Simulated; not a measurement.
## TiTe2 monolayer (2H) under biaxial strain in the plane of the sheet

Aim: how do the optical modes of TiTe2 monolayer (2H) shift and split under this strain?

Main program and level: unnamed code; DFT PBE, scalar-relativistic, plane waves, PAW; PAW set soft_1.

## (1) The starting structure

The cell holds 3 atoms: 1 Ti and 2 Te. Its edges and angles: a = 3.730 Å, b = 3.730 Å, c = 31.000 Å, α = 90.0°, β = 90.0°, γ = 120.0°. Vacuum lies along c. The height across the vacuum is the one that the program set for its solve, not the one typed.

## (2) Bringing the structure to rest

The cell and atoms are relaxed, since residual forces and stress would shift the frequencies. The program lengthens the typed cell of 20.0 Å along the normal to 31.0 Å, as its cut-off of the electrostatics needs, and moves no atom.

Input file input.yaml:

```yaml
crystal:
  lattice:
    - [3.73, 0.0, 0.0]
    - [-1.865, 3.23027, 0.0]
    - [0.0, 0.0, 20.0]
  atoms:
    - { symbol: Ti, position: [0.333333, 0.666667, 0.5] }
    - { symbol: Te, position: [0.666667, 0.333333, 0.59] }
    - { symbol: Te, position: [0.666667, 0.333333, 0.41] }
  periodic: [true, true, false]
kpoints:
  mp_grid: { grid: [12, 12, 1] }
hamiltonian:
  xc: pbe
  pseudopotentials: { kind: paw, paw: { folder: soft_1 } }
scf:
  occupations: { method: gaussian, width: 0.01 }
output:
  forces: true
  stress: true
  eigenvalues: true
  write_density: true
  write_potential: true
  elf: true
  volumetric_format: npy
relax:
  adjacent_minimum: "off"
  f_tol: 0.005
  max_steps: 80
  cell: { stress_2d_tol: 0.02 }
```

Command:

```
> dft run input.yaml --threads 4 --pin off --max-ram 16384MiB --backend cpu --events-out ev --progress --plain --runs-dir out
```

Numbers of over 12 decimals in the logs are rounded to 6 here.

Output:

```text
Warning: crystal.periodic: the lattice vector that does not repeat stood 0.000° off the slab's normal, 20.000 Å along it as the deck builds it. The run solves the slab on a vector along the normal, 31.000 Å long, with every atom where it was (on the deck's vector they left 16.40 Å outside them, and the widest stretch free of ions among them is 1.80 Å). A fractional position that the run reports is one of the run's ce [...]
Warning: the atoms were moved onto the symmetric positions of the space group found under crystal.symmetry.tolerance 1.0e-5 (fractional; no operation is sought that the atoms, as they stand in a round, miss by more than twice it, and no atom is moved by as much as it), and the run uses the moved positions. Before a round's move an operation carried an atom to 4.97e-6 Å from where it should land, the largest such dist [...]
crystal.periodic: the lattice vector that does not repeat stood 0.000° off the slab's normal, 20.000 Å along it as the deck builds it. The run solves the slab on a vector along the normal, 31.000 Å long, with every atom where it was (on the deck's vector they left 16.40 Å outside them, and the widest stretch free of ions among them is 1.80 Å). A fractional position that the run reports is one of the run's cell, which [...]
Engine: dft, aarch64-unknown-linux-gnu
Pseudopotentials: kind: paw
Pseudopotential: Ti, paw, valence charge 12, recommended cutoff 420 eV (normal), soft_1/Ti.paw
Pseudopotential: Te, paw, valence charge 16, recommended cutoff 420 eV (normal), soft_1/Te.paw
Functional definition: PBE
  parameter kappa = 0.804
  parameter beta = 0.066725
  exchange = pbe_x(kappa = kappa, mu = beta*pi^2/3)
  correlation = pbe_c(beta = beta)
Crystal: 3 atoms, lattice volume = 373.516 Å³
Basis set: ecut = 420 eV, 7363 PW (Γ), exchange–correlation on 50×50×432 points (8 copies of the dense FFT grid, shifted against one another)
Bands: 27, of which v1, the nominal top of the filled ones, is band 22 counted from 1 (21 counted from 0)
Symmetry: 12 space group operations
Space group: P-6m2 (ITA 187), of the structure as read, at distance tolerance 7.2e-5 Å
k-points: 19 of 144 (time reversal used)
Non-local potential: Ti, projectors of the file, l = 0: 3, l = 1: 2, l = 2: 3, l = 3: 1
Non-local potential: Te, projectors of the file, l = 0: 2, l = 1: 2, l = 2: 2, l = 3: 1
PAW form: soft (Blöchl's): semilocal exchange-correlation on the pseudo side does not see the compensation charge
PAW one-centre angular grid: Ti, 590 points (default); XC on 64 Gauss nodes
PAW one-centre angular grid: Te, 590 points (default); XC on 64 Gauss nodes
Initial density: superposition of atomic densities (neutral atoms: chi_scale 0, normalization atom)
Initial wavefunctions: pseudopotential atomic-orbital guess
Functional: x = pbe(κ = 0.804, μ = 0.219515), c = pbe(β = 0.066725)
iter 1 solved again at ethr=3.07e-3 eV; its pass at ethr=3.10e-3 eV (dr2=1.35e0 eV) is discarded
SCF iter   1: F=—  HF=-16461.809684 eV  |F-HF|=—  |Δ(HF+E_count)|=         —  Δρ=1.45e-2  dr2=1.35e0  ethr=3.07e-3  ⟨swp⟩=1.5  Hψ=4467  notcnv=0
preconditioner: auto → Resta (q_TF=auto, 1.910 Å⁻¹)  ε∞=2.6  [insulator: Δε(μ)=0.100 eV  Ē_g=6.148 eV  σ=0.010 eV  W_gap=1.00  n_scr=18 (ndim 8)  ℏωp=7.7 eV  f_vac=0.744  D(μ)=0.00/eV (n_scr^D=0)  ε∞_Penn≈2.6  vacuum switching on, ρ_ref=2.7e-3 e/Å³]
SCF iter   2: F=—  HF=-16461.577621 eV  |F-HF|=—  |Δ(HF+E_count)|=   2.32e-1  Δρ=9.00e-3  dr2=3.73e-1  ethr=3.07e-3  ⟨swp⟩=3.2  Hψ=937  notcnv=0
SCF iter   3: F=—  HF=-16461.677371 eV  |F-HF|=—  |Δ(HF+E_count)|=   9.98e-2  Δρ=1.37e-2  dr2=1.60e0  ethr=8.48e-4  ⟨swp⟩=4.0  Hψ=1067  notcnv=0  defer=9  recentre
SCF iter   4: F=—  HF=-16461.547287 eV  |F-HF|=—  |Δ(HF+E_count)|=   1.30e-1  Δρ=3.25e-3  dr2=7.68e-2  ethr=8.48e-4  ⟨swp⟩=3.6  Hψ=871  notcnv=0  defer=19
SCF iter   5: F=—  HF=-16461.543448 eV  |F-HF|=—  |Δ(HF+E_count)|=   3.84e-3  Δρ=4.27e-4  dr2=9.26e-4  ethr=1.74e-4  ⟨swp⟩=2.9  Hψ=801  notcnv=0  defer=19
SCF iter   6: F=—  HF=-16461.543678 eV  |F-HF|=—  |Δ(HF+E_count)|=   2.30e-4  Δρ=1.70e-4  dr2=1.01e-4  ethr=2.10e-6  ⟨swp⟩=3.6  Hψ=1127  notcnv=0  defer=19
SCF iter   7: F=—  HF=-16461.543717 eV  |F-HF|=—  |Δ(HF+E_count)|=   3.85e-5  Δρ=4.57e-5  dr2=8.20e-6  ethr=2.30e-7  ⟨swp⟩=3.2  Hψ=838  notcnv=0  defer=19
SCF iter   8: F=—  HF=-16461.543762 eV  |F-HF|=—  |Δ(HF+E_count)|=   4.51e-5  Δρ=1.56e-5  dr2=1.50e-6  ethr=1.86e-8  ⟨swp⟩=3.1  Hψ=1057  notcnv=0  defer=19
iter 9 did not close the SCF: its close was put off until two iterations running show no level that it waits for move by more than its bar (scf_convergence_deferred on its scf_iter line)
SCF iter   9: F=-16461.543762 eV  HF=-16461.543762 eV  |F-HF|=3.31e-8  |Δ(HF+E_count)|=   1.63e-8  Δρ=2.83e-6  dr2=4.89e-8  ethr=2.27e-10  ⟨swp⟩=23.2  Hψ=5773  notcnv=0
iter 10 did not close the SCF: its close was put off until two iterations running show no level that it waits for move by more than its bar (scf_convergence_deferred on its scf_iter line)
SCF iter  10: F=-16461.543762 eV  HF=-16461.543762 eV  |F-HF|=1.35e-10  |Δ(HF+E_count)|=  6.11e-10  Δρ=5.79e-7  dr2=1.61e-9  ethr=1.11e-10  ⟨swp⟩=9.6  Hψ=3523  notcnv=0
SCF iter  11: F=-16461.543762 eV  HF=-16461.543762 eV  |F-HF|=1.02e-10  |Δ(HF+E_count)|=  6.44e-10  Δρ=1.76e-7  dr2=2.16e-10  ethr=3.66e-12  ⟨swp⟩=8.4  Hψ=3318  notcnv=0
SCF 1 converged in 11 iterations: F = -16461.543762 eV  dr2 = 2.16e-10
  greatest PAW one-centre occupation: 0.999 electrons in one spin orbital (limit 2), on the Ti atom at site 0 (counted from 0), in its partial waves of l = 0
relax step   1: F+E_penalty+E_count = -16461.54376188 eV  Δ(F+E_penalty+E_count) = +0.000e0 eV  max|allowed force component| = 8.763e-2 eV/Å  Δτ_max = 0.0000 Å  P = +0.238 N/m  Ω = 373.516 Å³  fix = [c, alpha, beta]  reactions: c +0.000 N/m  (11 SCF iters, dr2 threshold 1.00e-7 eV, accepted)
Crystal: 3 atoms, lattice volume = 377.845 Å³
Basis set: ecut = 420 eV, 7423 PW (Γ), exchange–correlation on 50×50×432 points (8 copies of the dense FFT grid, shifted against one another)
Initial density: handed on by an earlier stage of this run
Initial wavefunctions: those handed on with the density
iter 1 solved again at ethr=5.36e-6 eV; its pass at ethr=3.10e-3 eV (dr2=2.36e-3 eV) is discarded
SCF iter   1: F=—  HF=-16461.541506 eV  |F-HF|=—  |Δ(HF+E_count)|=         —  Δρ=8.14e-4  dr2=2.34e-3  ethr=5.36e-6  ⟨swp⟩=3.4  Hψ=4175  notcnv=0
[...]
SCF iter   3: F=—  HF=-16461.545579 eV  |F-HF|=—  |Δ(HF+E_count)|=   6.04e-4  Δρ=3.38e-4  dr2=4.71e-4  ethr=4.14e-6  ⟨swp⟩=3.4  Hψ=934  notcnv=0
SCF iter   4: F=—  HF=-16461.545547 eV  |F-HF|=—  |Δ(HF+E_count)|=   3.24e-5  Δρ=1.42e-4  dr2=5.31e-5  ethr=1.07e-6  ⟨swp⟩=2.0  Hψ=599  notcnv=0
SCF iter   5: F=—  HF=-16461.545545 eV  |F-HF|=—  |Δ(HF+E_count)|=   2.24e-6  Δρ=1.73e-5  dr2=1.47e-6  ethr=1.21e-7  ⟨swp⟩=3.2  Hψ=821  notcnv=0
SCF iter   6: F=—  HF=-16461.545604 eV  |F-HF|=—  |Δ(HF+E_count)|=   5.92e-5  Δρ=4.39e-6  dr2=1.42e-7  ethr=3.34e-9  ⟨swp⟩=3.3  Hψ=992  notcnv=0
SCF iter   7: F=—  HF=-16461.545604 eV  |F-HF|=—  |Δ(HF+E_count)|=   2.56e-8  Δρ=1.28e-6  dr2=9.28e-9  ethr=3.23e-10  ⟨swp⟩=2.9  Hψ=793  notcnv=0
SCF iter   8: F=—  HF=-16461.545604 eV  |F-HF|=—  |Δ(HF+E_count)|=   3.62e-9  Δρ=2.56e-7  dr2=3.93e-10  ethr=2.11e-11  ⟨swp⟩=3.5  Hψ=1036  notcnv=0
SCF iter   9: F=—  HF=-16461.545604 eV  |F-HF|=—  |Δ(HF+E_count)|=  6.77e-10  Δρ=6.06e-8  dr2=1.81e-11  ethr=1.00e-12  ⟨swp⟩=3.7  Hψ=1094  notcnv=0
SCF iter  10: F=-16461.545604 eV  HF=-16461.545604 eV  |F-HF|=8.37e-11  |Δ(HF+E_count)|=  2.18e-11  Δρ=1.93e-8  dr2=2.46e-12  ethr=1.00e-12  ⟨swp⟩=11.1  Hψ=3361  notcnv=0
SCF 3 converged in 10 iterations: F = -16461.545604 eV  dr2 = 2.46e-12
relax step   3: F+E_penalty+E_count = -16461.54560384 eV  Δ(F+E_penalty+E_count) = -1.842e-3 eV  max|allowed force component| = 1.332e-2 eV/Å  Δτ_max = 0.0137 Å  P = +0.120 N/m  Ω = 376.089 Å³  energy of the carried Pulay correction = -1.026e-4 eV  fix = [c, alpha, beta]  reactions: c +0.000 N/m  (10 SCF iters, accepted)
[...]
relax step   4: F+E_penalty+E_count = -16461.54568090 eV  Δ(F+E_penalty+E_count) = -7.706e-5 eV  max|allowed force component| = 4.190e-3 eV/Å  Δτ_max = 0.0001 Å  P = +0.050 N/m  Ω = 376.661 Å³  energy of the carried Pulay correction = -1.252e-4 eV  fix = [c, alpha, beta]  reactions: c +0.000 N/m  (6 SCF iters, dr2 threshold 1.96e-8 eV, accepted)
[...]
relax step   5: F+E_penalty+E_count = -16461.54568626 eV  Δ(F+E_penalty+E_count) = -5.360e-6 eV  max|allowed force component| = 1.114e-4 eV/Å  Δτ_max = 0.0002 Å  P = +0.003 N/m  Ω = 377.076 Å³  energy of the carried Pulay correction = -1.416e-4 eV  fix = [c, alpha, beta]  reactions: c +0.000 N/m  (6 SCF iters, dr2 threshold 3.45e-9 eV, accepted)
Basis set: ecut = 420 eV, 7399 PW (Γ), exchange–correlation on 54×54×432 points (8 copies of the dense FFT grid, shifted against one another)
Initial wavefunctions: pseudopotential atomic-orbital guess (no wavefunctions were taken with the density)
iter 1 solved again at ethr=6.85e-7 eV; its pass at ethr=3.10e-3 eV (dr2=3.01e-4 eV) is discarded
SCF iter   1: F=—  HF=-16461.545528 eV  |F-HF|=—  |Δ(HF+E_count)|=         —  Δρ=1.80e-5  dr2=4.60e-8  ethr=6.85e-7  ⟨swp⟩=6.5  Hψ=5613  notcnv=0
eigensolver tolerance schedule: the retry pair's looser diagonalisation over-reported the residual by 6550.37 of it (diagonalisation noise at an unbounded share of the residual, at the tolerance the schedule requests for it); recorded, not acted on — ethr = c·dr2/N_el stays at c = 1.0e-1
preconditioner: auto → Resta (q_TF=auto, 1.907 Å⁻¹)  ε∞=2.6  [insulator: Δε(μ)=0.181 eV  Ē_g=6.040 eV  σ=0.010 eV  W_gap=1.00  n_scr=18 (ndim 8)  ℏωp=7.6 eV  f_vac=0.750  D(μ)=0.00/eV (n_scr^D=0)  ε∞_Penn≈2.6  vacuum switching on, ρ_ref=2.6e-3 e/Å³]
SCF iter   2: F=—  HF=-16461.545736 eV  |F-HF|=—  |Δ(HF+E_count)|=   2.09e-4  Δρ=9.25e-6  dr2=4.08e-8  ethr=1.05e-10  ⟨swp⟩=5.2  Hψ=1649  notcnv=0
SCF iter   3: F=—  HF=-16461.545801 eV  |F-HF|=—  |Δ(HF+E_count)|=   6.44e-5  Δρ=6.74e-6  dr2=2.62e-7  ethr=9.28e-11  ⟨swp⟩=3.3  Hψ=1062  notcnv=0  recentre
SCF iter   4: F=—  HF=-16461.545826 eV  |F-HF|=—  |Δ(HF+E_count)|=   2.53e-5  Δρ=5.13e-7  dr2=1.68e-9  ethr=9.28e-11  ⟨swp⟩=3.6  Hψ=912  notcnv=0
SCF iter   5: F=—  HF=-16461.545826 eV  |F-HF|=—  |Δ(HF+E_count)|=   1.09e-7  Δρ=3.93e-7  dr2=1.47e-10  ethr=3.82e-12  ⟨swp⟩=3.3  Hψ=870  notcnv=0
SCF iter   6: F=—  HF=-16461.545827 eV  |F-HF|=—  |Δ(HF+E_count)|=   9.56e-7  Δρ=5.48e-8  dr2=1.72e-11  ethr=1.00e-12  ⟨swp⟩=3.5  Hψ=839  notcnv=0
SCF iter   7: F=—  HF=-16461.545827 eV  |F-HF|=—  |Δ(HF+E_count)|=   1.51e-8  Δρ=2.55e-8  dr2=2.71e-12  ethr=1.00e-12  ⟨swp⟩=1.7  Hψ=584  notcnv=0
SCF iter   8: F=-16461.545827 eV  HF=-16461.545827 eV  |F-HF|=1.04e-9  |Δ(HF+E_count)|=   1.61e-8  Δρ=5.35e-9  dr2=2.09e-13  ethr=1.00e-12  ⟨swp⟩=10.7  Hψ=3007  notcnv=0
SCF 6 converged in 8 iterations: F = -16461.545827 eV  dr2 = 2.09e-13
relax step   6: F+E_penalty+E_count = -16461.54582707 eV  Δ(F+E_penalty+E_count) = -1.408e-4 eV  max|allowed force component| = 1.503e-4 eV/Å  Δτ_max = 0.0000 Å  P = +0.003 N/m  Ω = 377.076 Å³  fix = [c, alpha, beta]  reactions: c +0.000 N/m  stress off target by 2.58e-3 N/m on what of the cell is left free  SCF on the basis re-selected at this cell (its energy is not comparable with the rows above)  (8 SCF iters)
basis re-selected at this cell: Δ(F+E_penalty+E_count) = -1.408e-4 eV, ΔP = -0.001 N/m vs the last step (what re-selecting the basis moved, of the pressure what is left beyond the Pulay correction that the steps carried, after the strain that the cell walked since its last selection, with what the two solves' SCF thresholds leave and, on support functions, any second-order correction that the steps lacked; it is no measure of the basis error at this ecutwfc). The dense FFT grid was sized anew with the basis: this SCF ran on 27×27×216 points, the steps before it on 25×25×216, so part of this shift can come from that change (see relax.cell in the input reference). [rest of the remark cut]
SCF converged after 8 iterations
Free energy (F): -16461.545827 eV
Harris-Foulkes:  -16461.545827 eV  (|F-HF|=1.04e-9)
Internal energy: -16461.545827 eV  (E = F + TS)
E sigma→0 (E₀):  -16461.545827 eV
Fermi energy:    -5.220425 eV
--- Per-component energies (eV) ---
  E_band       = -1331.109488
  E_kinetic    = 623.632098
  E_local      = -89159.258727  (includes V_loc(G=0)·N_el)
  E_nonlocal   = 193.558291
  E_hartree    = 44163.325717
  E_xc         = -360.121189
  E_vxc        = -348.017971  (∫ρ·V_xc dr)
  E_paw        = -10385.841725  (= ΣΔE_a)
  E_vpaw       = -967.674705  (= ΣTr[D̂ρ^β])
  E_aug_tail   = 0.000107  (compensation charges beyond the density's cutoff)
  E_ewald      = 38463.159601
  E_smearing   = -0.000000  (= −TS)
  E_closure    = -0.000000  (closes the sum)
  Σ components = -16461.545827   (vs F -16461.545827, Δ=0.00e0)
--- Forces (eV/Å), atoms counted from 1 ---
  atom   1  Ti    -0.00000000     0.00000000    -0.00000000
  atom   2  Te    -0.00000000     0.00000000    -0.00015032
  atom   3  Te    -0.00000000     0.00000000     0.00015032
  max |Σ_I F_I| component: 3.93e-17 eV/Å
--- 2D stress c σ (N/m, compression-positive) ---
        0.002580      -0.000000       0.000000
        0.000000       0.002580       0.000000
        0.000000       0.000000       0.000000
  P = ½ c Tr σ = 0.0026 N/m
--- Band table (eV; the first three rows and the last of 19) ---
  k-point 0: bands = [... 18 lower, -6.0413, -6.0413, -5.3108, -5.3108, -4.4280, -2.5081, -2.5081, -2.3710, ... 1 higher]
  k-point 1: bands = [... 18 lower, -6.2922, -6.0108, -5.4226, -5.4112, -4.4597, -2.7867, -2.7082, -2.5151, ... 1 higher]
  k-point 2: bands = [... 18 lower, -6.5200, -5.9289, -5.7232, -5.6953, -4.5955, -3.1624, -3.0941, -2.8494, ... 1 higher]
  k-point 18: bands = [... 18 lower, -8.4434, -7.6613, -7.6444, -5.9872, -4.4778, -3.7774, -3.0212, -2.9914, ... 1 higher]
--- Relaxed structure (5 steps of the walk, 4 accepted, 1 SCFs on fresh bases) ---
  F+E_penalty+E_count = -16461.54582707 eV   max|allowed force component| = 1.503e-4 eV/Å   (the final SCF, on the basis selected at the relaxed cell)
  cell:  # Å, volume = 377.0762 Å³
    - [3.747731, 0, 0]
    - [-1.873865, 3.245630, 0]
    - [0, 0, 31.0]
  atoms:
    - { symbol: Ti, position: [0.333333, 0.666667, 0.322581] }
    - { symbol: Te, position: [0.666667, 0.333333, 0.380202] }
    - { symbol: Te, position: [0.666667, 0.333333, 0.264960] }
```

Wall time 38 s (4 threads of Arm Neoverse V1, shared host); peak memory 0.73 GiB.

Relaxation path:

```
step  energy less that of the first step (eV)  largest force component (eV/Å)  volume (Å³)
   1                                   0.0000                          0.0876       373.52
   2                                   0.0024                          0.2120       377.85
   3                                  -0.0018                          0.0133       376.09
   4                                  -0.0019                          0.0042       376.66
   5                                  -0.0019                          0.0001       377.08
  6*                                  -0.0021                          0.0001       377.08
```

Relaxation steps marked * repeat the geometry before them on a plane-wave basis chosen anew for their cell, so energy and pressure can jump there. Relaxation step 2 was tried and not accepted.

Forces are held to the 12 operations that the run works with; a distortion that breaks them can't arise in this run.

```
cell as run  before  after  change
      a (Å)   3.730  3.748  +0.5 %
      b (Å)   3.730  3.748  +0.5 %
```

The atoms that moved most (Å, along periodic axes as changes of fractional coordinates times the final cell, across vacuum about the mean position):

```
atom     dx     dy      dz  length
 Te2  0.000  0.000  -0.014   0.014
 Te3  0.000  0.000   0.014   0.014
```

The relaxed structure:

```
Ti Te
1.0
     3.74773    0.00000    0.00000
    -1.87387    3.24563    0.00000
     0.00000    0.00000   31.00000
Ti Te
1 2
Direct
  0.33333 0.66667 0.32258
  0.66667 0.33333 0.38020
  0.66667 0.33333 0.26496
```

Numbers from this step:

```
gap on the k-mesh : 0.1814 eV
area per atom     : 4.055 Å²
```

Electrostatic potential energy in the ac plane at fractional y = 0.333, with atoms of Te within 0.2 Å of it. With pseudopotentials it is smooth inside the atoms' cores, unlike the true potential.

Ten even steps from '0' (-27 eV) to '9' (0 eV), each cell a mean:
```
99999999999999
99999999999999
99999999999999
99999999999999
99999999999999
99999999999999
99999999999999
99999999999999
99999999999999
99999999999999
99999999999999
99999999999999
99999999999999
99999999888999
89998620455114
77777753344346
77667777666677
78988510466103
99999876555678
99999999999999
99999999999999
99999999999999
99999999999999
99999999999999
```
Columns run along a (3.7 Å; values clipped at the 3rd and 97th percentile), rows up along c (31.0 Å). Atoms in or near the plane, at fractional coordinates: Te at (0.67, 0.38), Te at (0.67, 0.26).

ELF in the ac plane at fractional y = 0.333, with atoms of Te within 0.2 Å of it. It is the smooth field of the valence electrons, not physical close to the nuclei.

Ten even steps from '_' (0.00) to '@' (0.76), each cell a mean:
```
____________________________
____________________________
____________________________
____________________________
____________________________
____________________________
____________________________
____________________________
____________________________
____________________________
____________________________
____________________________
______________..::::::....__
--..____::++%%@@@@@@@@@@%%**
##==::--**%%##++--::::==**##
++--::::++**##**======++**##
--......::==++++++====++++++
##++::==####**==......--++##
++::__..==##@@@@@@%%@@@@@@%%
__________..::==++++++==--::
____________________________
____________________________
____________________________
____________________________
```
Columns run along a (3.7 Å), rows up along c (31.0 Å). Atoms in or near the plane, at fractional coordinates: Te at (0.67, 0.38), Te at (0.67, 0.26).

Valence density in the ac plane at fractional y = 0.333, with atoms of Te within 0.2 Å of it. It is the smooth field of the valence electrons, not physical close to the nuclei.

Ten steps, logarithmic in the rise over the least value, from '_' (0 e/Å³) to '@' (11 e/Å³), each cell a mean:
```
____________________________
____________________________
____________________________
____________________________
____________________________
____________________________
____________________________
____________________________
____________________________
____________________________
____________________________
____________________________
____________________________
____________..............__
::........::==**%%@@@@##++--
::::....::::--==**##**++----
::......::::::::------::::::
::......::--==##@@@@@@##++--
..________..::----====--::..
____________________________
____________________________
____________________________
____________________________
____________________________
```
Columns run along a (3.7 Å), rows up along c (31.0 Å). Atoms in or near the plane, at fractional coordinates: Te at (0.67, 0.38), Te at (0.67, 0.26).

(Part 1 of 3 ends here.)

[Logs are printed without paths, hosts, clocks, repeated set-up lines and the standing remarks that a program may print on its own settings, such as how far it seeks lower states.]

[Hosts, paths, dates, database ids (printed as entryN), source tags and the programs' standing remarks are cut or masked in the printed files.]
